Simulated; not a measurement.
# Scatterers in a linear C chain

Wanted: T(E), conductance and thermopower of the chain with each of a few defects.

Program: an electronic-structure code. Level of theory: DFT PBEsol, plane waves, PAW; relaxation of a chain's period, in the first sound run; inputs show where later runs differ. Results are calculated unless marked as measured.

This is a report of a sequence of runs, with most program output left out.

### 1. Set-up

The cell holds 1 atom: 1 C. Cell: a = 7.500 Å, b = 7.500 Å, c = 1.414 Å, α = 90.0°, β = 90.0°, γ = 90.0°. Vacuum lies along a and b. The structure's axis is c.

### 2. The relaxed wire

Band widths follow the bond lengths, so the chain is relaxed first. The atoms and the third cell vector are free; the box across stays fixed as vacuum. Moments are seeded so that a magnetic state can form if it lies lower. A Fermi-Dirac smearing is set since the result may be a metal. The pressure printed is a third of the stress's trace over the whole box, vacuum included; only the stress along the axis is relaxed.

input.yaml reads:

```yaml
crystal:
  lattice:
    - [7.5, 0.0, 0.0]
    - [0.0, 7.5, 0.0]
    - [0.0, 0.0, 1.4136]
  atoms:
    - { symbol: C, position: [0.5, 0.5, 0.0], spin: 0.3 }
magnetization:
  spin_polarized: true
kpoints:
  mp_grid: { grid: [1, 1, 57] }
scf:
  occupations: { method: fermi_dirac, width: 0.05 }
hamiltonian:
  xc: pbesol
relax:
  cell: { fix: [a, b, alpha, beta, gamma] }
  max_steps: 60
```

Launch:

```sh
> dft run input.yaml --threads 4 --pin off --max-ram 8192MiB --backend cpu --events-out ev --progress --plain --runs-dir out
```

Wall time 4.2 s (4 threads of Arm Neoverse V2, shared host); peak memory 0.3 GiB; 15 s of CPU time.

Step by step:

| step | energy less that of the first step (eV) | largest force component (eV/Å) | pressure (GPa) | volume (Å³) |
| --- | --- | --- | --- | --- |
| 1 | 0.0000 | 0.0000 | -6.72 | 79.52 |
| 2 | -0.3937 | 0.0000 | -3.86 | 75.64 |
| 3 | -0.5312 | 0.0000 | 0.43 | 71.76 |
| 4 | -0.5323 | 0.0000 | 0.01 | 72.08 |
| 5* | -0.5309 | 0.0000 | -0.01 | 72.08 |
| 6 | -0.5309 | 0.0000 | 0.01 | 72.06 |
| 7* | -0.5309 | 0.0000 | 0.01 | 72.06 |

Relaxation steps marked * repeat the geometry before them on a plane-wave basis chosen anew for their cell, so energy and pressure can jump there.

| cell as run | before | after | change |
| --- | --- | --- | --- |
| c (Å) | 1.414 | 1.281 | -9.4 % |

Final coordinates:

```
C
1.0
     7.50000    0.00000    0.00000
     0.00000    7.50000    0.00000
     0.00000    0.00000    1.28113
C
1
Direct
  0.50000 0.50000 0.00000
```

Numbers from this step:

```yaml
energy_at_zero_smearing: -245.5850 eV
cell_length_along_the_wire: 1.281 Å
```

The cell's length comes to 1.281 Å with no moment.

### 3. The wire at its relaxed period

This step: DFT PBEsol, plane waves, PAW; channels and complex bands of a perfect chain.

At the relaxed period the Bloch states of the perfect chain are found at each energy: those that move forward count the open channels, and those that decay describe how a disturbance dies away inside the wire itself. An energy step of 0.035 eV is under the 0.039 eV that the program asks for its thermal average at 300 K.

input.yaml, the sections that differ from step 2:

```yaml
crystal:
  lattice:
    - [7.5, 0.0, 0.0]
    - [0.0, 7.5, 0.0]
    - [0.0, 0.0, 1.2811296275]
  atoms:
    - { symbol: C, position: [0.5, 0.5, 0.0] }
kpoints:
  mp_grid: { grid: [1, 1, 63] }
output:
  transmission:
    e_range: [-2, 2]
    de: 0.035
    kmesh: [1, 1]
    reduced_basis: true
    leads: [[0, 0]]
# scf, hamiltonian: as in step 2
# magnetization: removed
# relax: removed
```

It took 3.3 s on 4 threads; peak memory 0.32 GiB.

Numbers from this step:

```
energy at zero smearing                                  : -245.5856 eV
channels at the energy nearest the Fermi level, one spin : 2
conductance of the lead as this run defines it           : 2.000 G₀
band gap                                                 : 0 eV
```

The open channels of the lead, one spin stays at 2 for energy from -2 to 1.99 eV.

The slowest values at each energy, most degenerate partners merged, listed up to 1.5 1/Å. Table of Im kz of the slowest decaying states by energy, zero at the Fermi level:

| energy (eV) | decay 1 (Å⁻¹) | decay 2 (Å⁻¹) | decay 3 (Å⁻¹) | decay 4 (Å⁻¹) |
| --- | --- | --- | --- | --- |
| -2.000 | 0.877 | 1.28 | 1.48 | - |
| -1.790 | 0.879 | 1.26 | 1.46 | - |
| -1.615 | 0.880 | 1.24 | 1.44 | 1.49 |
| -1.405 | 0.881 | 1.22 | 1.42 | 1.47 |
| -1.195 | 0.882 | 1.19 | 1.40 | 1.45 |
| -0.985 | 0.882 | 1.17 | 1.38 | 1.43 |
| -0.810 | 0.881 | 1.15 | 1.37 | 1.42 |
| -0.600 | 0.881 | 1.13 | 1.35 | 1.40 |
| -0.390 | 0.879 | 1.10 | 1.33 | 1.38 |
| -0.215 | 0.878 | 1.08 | 1.31 | 1.36 |
| -0.005 | 0.876 | 1.05 | 1.29 | 1.34 |
| 0.205 | 0.873 | 1.02 | 1.26 | 1.32 |
| 0.415 | 0.870 | 0.996 | 1.24 | 1.30 |
| 0.590 | 0.868 | 0.972 | 1.22 | 1.28 |
| 0.800 | 0.864 | 0.943 | 1.20 | 1.26 |
| 1.010 | 0.859 | 0.912 | 1.18 | 1.24 |
| 1.185 | 0.856 | 0.886 | 1.16 | 1.22 |
| 1.395 | 0.850 | 0.853 | 1.13 | 1.20 |
| 1.605 | 0.819 | 0.845 | 1.11 | 1.17 |
| 1.815 | 0.784 | 0.839 | 1.09 | 1.15 |

By hand: the program gives 2.7549 × 10^14 S/m² over the cell's cross-section of 56.25 Å² = 5.625 × 10^-19 m², so one cell conducts 1.550 × 10^-4 S. Divided by G0 = 2e²/h = 7.748 × 10^-5 S this is 2.00 G0, a resistance of 6.45 kΩ.

At the computed energy nearest the Fermi level there are 2 channels a spin, and the thermal average gives 2.00 G₀.

### 4. Relaxation of the scattering region, 18 atoms, defect OH placed at the side, top site

This step: DFT PBEsol, plane waves, PAW; relaxation of a junction in a chain, ends held.

System of this step: linear C chain, OH placed at the side, top site. The cell holds 18 atoms: 16 C, 1 O and 1 H. Its edges and angles: a = 7.500 Å, b = 7.500 Å, c = 20.498 Å, α = 90.0°, β = 90.0°, γ = 90.0°. Regions: held atoms, 7 atoms (7 C); free atoms, 11 atoms (9 C, 1 O and 1 H). Vacuum lies along a and b. The structure's axis is c.

11 atoms at the defect are free to relax, while 7 stay where the perfect chain has them, so that the ends still repeat as a lead.

input.yaml reads:

```yaml
crystal:
  lattice:
    - [7.5, 0.0, 0.0]
    - [0.0, 7.5, 0.0]
    - [0.0, 0.0, 20.4980740398]
  atoms:
    - { symbol: C, position: [0.5, 0.5, 0.0] }
    - { symbol: C, position: [0.5, 0.5, 0.0625] }
    - { symbol: C, position: [0.5, 0.5, 0.125] }
    - { symbol: C, position: [0.5, 0.5, 0.1875] }
    - { symbol: C, position: [0.5, 0.5, 0.25] }
    - { symbol: C, position: [0.5, 0.5, 0.3125] }
    - { symbol: C, position: [0.5, 0.5, 0.375] }
    - { symbol: C, position: [0.5, 0.5, 0.4375] }
    - { symbol: C, position: [0.5, 0.5, 0.5] }
    - { symbol: C, position: [0.5, 0.5, 0.5625] }
    - { symbol: C, position: [0.5, 0.5, 0.625] }
    - { symbol: C, position: [0.5, 0.5, 0.6875] }
    - { symbol: C, position: [0.5, 0.5, 0.75] }
    - { symbol: C, position: [0.5, 0.5, 0.8125] }
    - { symbol: C, position: [0.5, 0.5, 0.875] }
    - { symbol: C, position: [0.5, 0.5, 0.9375] }
    - { symbol: O, position: [0.5, 0.683653333, 0.5], spin: 0.3 }
    - { symbol: H, position: [0.5, 0.812986667, 0.524392536] }
magnetization:
  spin_polarized: true
kpoints:
  mp_grid: { grid: [1, 1, 3] }
scf:
  occupations: { method: fermi_dirac, width: 0.05 }
hamiltonian:
  xc: pbesol
relax:
  constraints: [{ sites: [0, 1, 2, 3, 13, 14, 15] }]
  f_tol: 0.03
  max_steps: 40
```

The job ended after 95 s (4 threads; peak memory 1.5 GiB; 5.1 min of CPU time).

Step by step:

| step | energy less that of the first step (eV) | largest force component (eV/Å) |
| --- | --- | --- |
| 1 | 0.0000 | 10.1526 |
| 2 | -1.5173 | 5.2031 |
| 3 | -2.9169 | 4.4343 |
| 4 | -3.7258 | 2.8071 |
| 5 | -3.9761 | 1.9125 |
| 6 | -4.0871 | 0.4773 |
| 7 | -4.1008 | 0.1290 |
| 8 | -4.0965 | 0.2768 |
| 9 | -4.1066 | 0.0243 |

Relaxation step 8 was tried and not accepted.

The run keeps the 2 symmetry operations that it works with, so distortions that break them were not tested.

The atoms that moved most (Å):

| atom | dx | dy | dz | length |
| --- | --- | --- | --- | --- |
| C9 | 0.000 | 0.918 | 0.001 | 0.918 |
| O17 | 0.000 | 0.911 | -0.034 | 0.912 |
| H18 | 0.000 | 0.260 | 0.391 | 0.469 |
| C8 | 0.000 | 0.343 | 0.020 | 0.344 |
| C10 | 0.000 | 0.328 | -0.026 | 0.329 |
| C7 | 0.000 | 0.189 | 0.050 | 0.195 |
| C11 | 0.000 | 0.187 | -0.049 | 0.194 |
| C12 | 0.000 | 0.058 | -0.019 | 0.061 |

This step gave:

* energy at zero smearing: -4504.9741 eV
* total moment: 0.9680 μB
* absolute moment: 2.026 μB

The largest force component on a free atom ends at 0.024 eV/Å, under the limit of 0.03. O ends nearest to H at 0.98 Å and C at 1.37 Å. 1 atom of the wire itself, hydrogen apart, moved by over 0.45 Å, up to 0.92 Å.

### 5. The open system, 18 atoms, spin collinear, defect OH placed at the side, top site

This step: DFT PBEsol, plane waves, PAW; transmission of a junction in a chain.

The cell is now read as a scatterer between two semi-infinite leads, named by two sites one period apart. The scattering states in its self-consistent potential are matched to the leads' states at each energy. One point across is taken, as for a wire in vacuum.

input.yaml reads:

```yaml
crystal:
  lattice:
    - [7.5, 0.0, 0.0]
    - [0.0, 7.5, 0.0]
    - [0.0, 0.0, 20.4980740398]
  atoms:
    - { symbol: C, position: [0.5, 0.5, 0.0] }
    - { symbol: C, position: [0.5, 0.5, 0.0625] }
    - { symbol: C, position: [0.5, 0.5, 0.125] }
    - { symbol: C, position: [0.5, 0.5, 0.1875] }
    - { symbol: C, position: [0.5, 0.5020991063, 0.251239235], spin: -0.08 }
    - { symbol: C, position: [0.5, 0.5071252383, 0.313374244], spin: 0.18 }
    - { symbol: C, position: [0.5, 0.5251531332, 0.3774273753], spin: -0.07 }
    - { symbol: C, position: [0.5, 0.5457420562, 0.4384614586], spin: 0.16 }
    - { symbol: C, position: [0.5, 0.6224342854, 0.5000444639], spin: -0.07 }
    - { symbol: C, position: [0.5, 0.5437698859, 0.5612244832], spin: 0.16 }
    - { symbol: C, position: [0.5, 0.5249837574, 0.6225852827], spin: -0.07 }
    - { symbol: C, position: [0.5, 0.5076809317, 0.6865796662], spin: 0.17 }
    - { symbol: C, position: [0.5, 0.5024575761, 0.748839916], spin: -0.08 }
    - { symbol: C, position: [0.5, 0.5, 0.8125] }
    - { symbol: C, position: [0.5, 0.5, 0.875] }
    - { symbol: C, position: [0.5, 0.5, 0.9375] }
    - { symbol: O, position: [0.5, 0.8051333863, 0.498349285] }
    - { symbol: H, position: [0.5, 0.8475899698, 0.5434650013] }
magnetization:
  spin_polarized: true
kpoints:
  mp_grid: { grid: [1, 1, 6] }
scf:
  occupations: { method: fermi_dirac, width: 0.05 }
hamiltonian:
  xc: pbesol
output:
  transmission:
    e_range: [-2, 2]
    de: 0.035
    kmesh: [1, 1]
    reduced_basis: true
    leads: [[15, 0]]
  dos: { projected: true, e_range: [-4, 3] }
  write_potential: true
  write_density: true
  volumetric_format: npy
  elf: true
```

The job ended after 39 s (4 threads; peak memory 1.9 GiB; 2.4 min of CPU time).

Numbers from this step:

* energy at zero smearing: -4505.0137 eV
* total moment: 0.9284 μB
* absolute moment: 1.806 μB
* transmission at the energy nearest the Fermi level, spin up: 0.9379
* transmission at the energy nearest the Fermi level, spin down: 1.078
* channels at the energy nearest the Fermi level, spin up: 2
* channels at the energy nearest the Fermi level, spin down: 2
* step of the lead's Hamiltonian: 68.4 meV
* conductance of the junction: 1.009 G₀

The transmission by energy, zero at the Fermi level:

| energy (eV) | spin up | spin down |
| --- | --- | --- |
| -2.00 | 0.579 | 0.544 |
| -1.90 | 0.619 | 0.549 |
| -1.79 | 0.656 | 0.554 |
| -1.69 | 0.691 | 0.561 |
| -1.58 | 0.722 | 0.571 |
| -1.48 | 0.749 | 0.586 |
| -1.37 | 0.772 | 0.607 |
| -1.23 | 0.796 | 0.646 |
| -1.12 | 0.809 | 0.684 |
| -1.02 | 0.820 | 0.728 |
| -0.92 | 0.829 | 0.777 |
| -0.81 | 0.837 | 0.830 |
| -0.70 | 0.844 | 0.883 |
| -0.60 | 0.852 | 0.934 |
| -0.49 | 0.862 | 0.979 |
| -0.39 | 0.874 | 1.02 |
| -0.28 | 0.888 | 1.04 |
| -0.18 | 0.905 | 1.06 |
| -0.07 | 0.924 | 1.07 |
| -0.01 | 0.938 | 1.08 |
| 0.07 | 0.952 | 1.08 |
| 0.17 | 0.974 | 1.08 |
| 0.28 | 0.996 | 1.09 |
| 0.38 | 1.02 | 1.09 |
| 0.48 | 1.03 | 1.09 |
| 0.59 | 1.05 | 1.10 |
| 0.69 | 1.06 | 1.11 |
| 0.80 | 1.06 | 1.11 |
| 0.91 | 1.07 | 1.12 |
| 0.94 | 1.07 | 1.12 |
| 1.01 | 1.07 | 1.13 |
| 1.11 | 1.06 | 1.13 |
| 1.22 | 1.06 | 1.14 |
| 1.36 | 1.05 | 1.14 |
| 1.47 | 1.05 | 1.14 |
| 1.57 | 1.05 | 1.14 |
| 1.68 | 1.05 | 1.14 |
| 1.78 | 1.05 | 1.13 |
| 1.89 | 1.05 | 1.13 |
| 1.99 | 1.05 | 1.13 |

The open channels of the lead by energy, zero at the Fermi level:

| energy (eV) | spin up | spin down |
| --- | --- | --- |
| -2.00 | 2 | 2 |
| -1.90 | 2 | 2 |
| -1.79 | 2 | 2 |
| -1.69 | 2 | 2 |
| -1.58 | 2 | 2 |
| -1.48 | 2 | 2 |
| -1.37 | 2 | 2 |
| -1.23 | 2 | 2 |
| -1.12 | 2 | 2 |
| -1.02 | 2 | 2 |
| -0.92 | 2 | 2 |
| -0.81 | 2 | 2 |
| -0.70 | 2 | 2 |
| -0.60 | 2 | 2 |
| -0.49 | 2 | 2 |
| -0.39 | 2 | 2 |
| -0.28 | 2 | 2 |
| -0.18 | 2 | 2 |
| -0.07 | 2 | 2 |
| -0.01 | 2 | 2 |
| 0.07 | 2 | 2 |
| 0.17 | 2 | 2 |
| 0.28 | 2 | 2 |
| 0.38 | 2 | 2 |
| 0.48 | 2 | 2 |
| 0.59 | 2 | 2 |
| 0.69 | 2 | 2 |
| 0.80 | 2 | 2 |
| 0.91 | 2 | 2 |
| 1.01 | 2 | 2 |
| 1.11 | 2 | 2 |
| 1.22 | 2 | 2 |
| 1.36 | 2 | 2 |
| 1.47 | 2 | 2 |
| 1.57 | 2 | 2 |
| 1.68 | 2 | 2 |
| 1.78 | 2 | 2 |
| 1.89 | 2 | 2 |
| 1.99 | 2 | 2 |

Projected DOS an atom over height of the atomic layer and energy from the Fermi level. Layers: C C C C C C C C CO C C C C C C C (hydrogen named only where alone); broadened by a Gaussian of 0.15 eV, since few k-points sample the long cell.

Values in states/eV, 22 rows by 16 columns, each cell a mean:
```
0.49 0.09 0.41 0.22 0.29 0.36 0.16 0.45 0.10 0.23 0.17 0.34 0.32 0.18 0.44 0.08
0.37 0.15 0.33 0.21 0.26 0.27 0.20 0.32 0.16 0.16 0.22 0.25 0.30 0.18 0.35 0.13
0.12 0.12 0.12 0.12 0.12 0.12 0.13 0.11 0.12 0.05 0.14 0.11 0.13 0.12 0.12 0.12
0.09 0.12 0.09 0.12 0.10 0.11 0.11 0.09 0.11 0.05 0.12 0.10 0.10 0.11 0.09 0.11
0.10 0.21 0.10 0.21 0.10 0.19 0.12 0.17 0.12 0.09 0.12 0.19 0.11 0.21 0.10 0.20
0.07 0.38 0.07 0.38 0.08 0.35 0.09 0.32 0.11 0.16 0.09 0.35 0.08 0.38 0.08 0.38
0.07 0.45 0.07 0.46 0.08 0.42 0.09 0.37 0.12 0.19 0.09 0.42 0.08 0.45 0.07 0.45
0.07 0.39 0.07 0.39 0.08 0.35 0.10 0.30 0.15 0.15 0.11 0.35 0.09 0.38 0.07 0.39
0.06 0.23 0.06 0.22 0.08 0.18 0.12 0.13 0.19 0.07 0.13 0.17 0.09 0.21 0.06 0.22
0.06 0.14 0.06 0.14 0.07 0.12 0.09 0.09 0.15 0.04 0.10 0.11 0.07 0.13 0.06 0.14
0.39 0.04 0.34 0.14 0.21 0.27 0.08 0.33 0.06 0.16 0.07 0.28 0.19 0.16 0.32 0.05
0.74 0.06 0.63 0.28 0.36 0.55 0.12 0.65 0.12 0.32 0.11 0.56 0.32 0.32 0.59 0.08
0.45 0.06 0.37 0.22 0.19 0.38 0.07 0.38 0.22 0.18 0.07 0.39 0.16 0.25 0.34 0.07
0.19 0.05 0.15 0.11 0.08 0.18 0.04 0.16 0.17 0.08 0.04 0.18 0.08 0.12 0.15 0.05
0.03 0.28 0.18 0.07 0.37 0.08 0.20 0.33 0.07 0.15 0.18 0.10 0.36 0.06 0.20 0.26
0.02 0.70 0.40 0.14 0.86 0.19 0.42 0.79 0.22 0.37 0.37 0.23 0.84 0.09 0.47 0.64
0.02 0.42 0.25 0.07 0.51 0.15 0.21 0.49 0.29 0.23 0.18 0.18 0.49 0.05 0.30 0.38
0.19 0.10 0.07 0.18 0.15 0.03 0.19 0.20 0.10 0.10 0.18 0.03 0.17 0.17 0.06 0.11
0.87 0.23 0.17 0.86 0.43 0.04 0.80 0.67 0.27 0.32 0.75 0.02 0.52 0.82 0.10 0.32
0.64 0.17 0.13 0.64 0.32 0.03 0.59 0.51 0.25 0.25 0.55 0.01 0.38 0.61 0.08 0.24
0.07 0.16 0.26 0.16 0.04 0.15 0.31 0.16 0.09 0.08 0.30 0.12 0.04 0.19 0.26 0.13
0.01 0.71 1.22 0.49 0.03 0.72 1.25 0.56 0.33 0.27 1.21 0.59 0.01 0.62 1.23 0.55
```
Columns: height of the atomic layer (Å) from 0 to 19.2 (not evenly spaced); rows upwards: energy from the Fermi level (eV) from -3.98 to 1.47.

Spin density in the cb plane at fractional x = 0.500, with atoms of C and O and H within 0.2 Å of it.

Ten even steps from '0' (-0.05 e/Å³) to '9' (0.14 e/Å³), each cell a mean:
```
22222222222222222222222222222222222222222222
22222222222222222222222222222222222222222222
22222222222222222222332222222222222222222222
22222222222222222222333222222222222222222222
22222222222222222222343222222222222222222222
22222222222222222222222222222222222222222222
22233222223322223433212333322223322222332222
12344321235432124753212356421235532123443212
02597310248731023752222366320137831013784101
01385210137521012795323596210126621012673101
02497310149832013674323575311248831013794101
12465311235532222333222343222235531123664211
22333222223322222222222222222233322223333222
22222222222222222222222222222222222222222222
22222222222222222222222222222222222222222222
22222222222222222222222222222222222222222222
22222222222222222222222222222222222222222222
22222222222222222222222222222222222222222222
22222222222222222222222222222222222222222222
22222222222222222222222222222222222222222222
```
Columns run along c (16.0 Å, from fractional 0.13 to 0.91 of the cell), rows up along b (7.5 Å). Atoms in or near the plane, at fractional coordinates: C at (0.19, 0.50), C at (0.25, 0.50), C at (0.31, 0.51), C at (0.38, 0.53), C at (0.44, 0.55), C at (0.50, 0.62), C at (0.56, 0.54), C at (0.62, 0.52), C at (0.69, 0.51), C at (0.75, 0.50), C at (0.81, 0.50), C at (0.87, 0.50), O at (0.50, 0.81), H at (0.54, 0.85).

Valence density in the cb plane at fractional x = 0.500, with atoms of C and O and H within 0.2 Å of it. It is the smooth field of the valence electrons, not physical close to the nuclei.

Values in e/Å³, 11 rows by 16 columns, each cell a mean:
```
0.0 0.0 0.0 0.0 0.0 0.0 0.0 0.2 0.2 0.0 0.0 0.0 0.0 0.0 0.0 0.0
0.0 0.0 0.0 0.0 0.0 0.0 0.1 3.3 1.9 0.1 0.0 0.0 0.0 0.0 0.0 0.0
0.0 0.0 0.0 0.0 0.0 0.0 0.1 3.3 1.4 0.1 0.0 0.0 0.0 0.0 0.0 0.0
0.1 0.1 0.1 0.1 0.2 0.3 0.5 1.4 0.9 0.4 0.2 0.1 0.1 0.1 0.1 0.1
1.0 1.0 1.0 1.1 1.2 1.6 1.8 1.7 1.8 1.7 1.4 1.2 1.1 1.0 1.0 1.0
2.0 1.9 1.9 2.0 1.8 1.6 1.4 0.5 0.8 1.6 1.7 1.8 2.0 2.0 1.9 1.9
0.6 0.6 0.6 0.6 0.4 0.3 0.2 0.1 0.1 0.3 0.3 0.5 0.6 0.6 0.6 0.6
0.1 0.1 0.0 0.0 0.0 0.0 0.0 0.0 0.0 0.0 0.0 0.0 0.0 0.0 0.1 0.1
0.0 0.0 0.0 0.0 0.0 0.0 0.0 0.0 0.0 0.0 0.0 0.0 0.0 0.0 0.0 0.0
0.0 0.0 0.0 0.0 0.0 0.0 0.0 0.0 0.0 0.0 0.0 0.0 0.0 0.0 0.0 0.0
0.0 0.0 0.0 0.0 0.0 0.0 0.0 0.0 0.0 0.0 0.0 0.0 0.0 0.0 0.0 0.0
```
Columns run along c (16.0 Å, from fractional 0.13 to 0.91 of the cell), rows up along b (7.5 Å). Atoms in or near the plane, at fractional coordinates: C at (0.19, 0.50), C at (0.25, 0.50), C at (0.31, 0.51), C at (0.38, 0.53), C at (0.44, 0.55), C at (0.50, 0.62), C at (0.56, 0.54), C at (0.62, 0.52), C at (0.69, 0.51), C at (0.75, 0.50), C at (0.81, 0.50), C at (0.87, 0.50), O at (0.50, 0.81), H at (0.54, 0.85).

ELF of down spins in the cb plane at fractional x = 0.500, with atoms of C and O and H within 0.2 Å of it. It is the smooth field of the valence electrons, not physical close to the nuclei.

Ten even steps from '0' (0.00) to '9' (0.98), each cell a mean:
```
00000000000000000134432344100000000000000000
00000000000000000267766897300000000000000000
00000000000000000278878998300000000000000000
00000000000000000158737995100000000000000000
00000000100000110026656531001000001000000000
22211122321112443113686211343211223221112222
55443445554445676545434545676544455544344554
67766767776676788568506865886776677667667767
58856865884586378238748823862685487578658856
17714941681386158337647724850682286158317714
38735863784487578766314667875784487368438735
68766876886676678764102567876676687677668867
66655556665444456652000356654444566655556666
33322233433211123321000133321112344332223333
11100011111000001110000011100000111110011111
00000000000000000000000000000000000000000000
00000000000000000000000000000000000000000000
00000000000000000000000000000000000000000000
00000000000000000000000000000000000000000000
00000000000000000011100000000000000000000000
```
Columns run along c (16.0 Å, from fractional 0.13 to 0.91 of the cell), rows up along b (7.5 Å). Atoms in or near the plane, at fractional coordinates: C at (0.19, 0.50), C at (0.25, 0.50), C at (0.31, 0.51), C at (0.38, 0.53), C at (0.44, 0.55), C at (0.50, 0.62), C at (0.56, 0.54), C at (0.62, 0.52), C at (0.69, 0.51), C at (0.75, 0.50), C at (0.81, 0.50), C at (0.87, 0.50), O at (0.50, 0.81), H at (0.54, 0.85).

By hand: the program gives 1.3892 × 10^14 S/m² over the cell's cross-section of 56.25 Å² = 5.625 × 10^-19 m², so one cell conducts 7.814 × 10^-5 S. Divided by G0 = 2e²/h = 7.748 × 10^-5 S this is 1.01 G0, a resistance of 12.8 kΩ.

The conductance is 1.01 G₀, with 2 spin-up and 2 spin-down channels open in the lead. The lead's Hamiltonian steps by 68.4 meV, which the program calls too much for a lead.

(Part 1 of 3 ends here.)

[Logs are printed without paths, hosts, clocks, repeated set-up lines and the standing remarks that a program may print on its own settings, such as how far it seeks lower states.]

[Hosts, paths, dates, database ids (printed as entryN), source tags and the programs' standing remarks are cut or masked in the printed files.]
